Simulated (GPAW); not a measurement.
Entries from a set of simulations; values are calculated unless marked as measured.

```json
{"subject": "A GW chain in GPAW: BaTe (honeycomb monolayer)", "lattice_ang": [[5.7173, -0.0, 0.0], [-2.8587, 4.9513, 0.0], [0.0, 0.0, 11.4]], "atoms": [["Ba", 0.3333, 0.6667, 0.4995], ["Te", 0.6667, 0.3333, 0.5005]], "method": "DFT, PBE, plane waves, PAW (and 1 further level or step)", "program": "GPAW 26.7.0", "settings_of_one_run": "cutoff 550 eV, GPAW PAW setups 1.2.1 data release, 6×6×1 k-mesh", "cost": "5 runs, 7.5 min in all on 4 MPI ranks of Arm Neoverse V1, shared host (the runs of this entry)", "notes": "Values taken over the cell’s volume include its vacuum. The start is a generated structure, not a measured one. Limits: no spin-orbit coupling. Bands and cutoff are finite, so the gap is not at the basis limit. The miss can reach some tenths of an eV and take either sign; the mesh is an error of its own. Mesh or cutoff lie under what a gap needs, so these runs test behaviour and cost; their gaps are not to be quoted.", "results": {"pbe_gap": "2.47 eV, direct", "g0w0_gap_on_the_mesh": "4.38 eV", "gw_settings": "6×6×1 mesh, 158 bands, screening to 36 eV, full frequency, Hilbert transform", "known_limits": "not at the basis limit; no spin-orbit coupling"}}
```

[Paths, hosts, dates, memory and timing lines, banners, echoed tables and standing remarks are left out of the program output.]

[Logs are printed without paths, hosts, clocks, repeated set-up lines and the standing remarks that a program may print on its own settings, such as how far it seeks lower states.]

[Runs of the session that timed out or met a known fault of the program may be left out.]

[Hosts, paths, dates, database ids (printed as entryN), source tags and the programs' standing remarks are cut or masked in the printed files.]
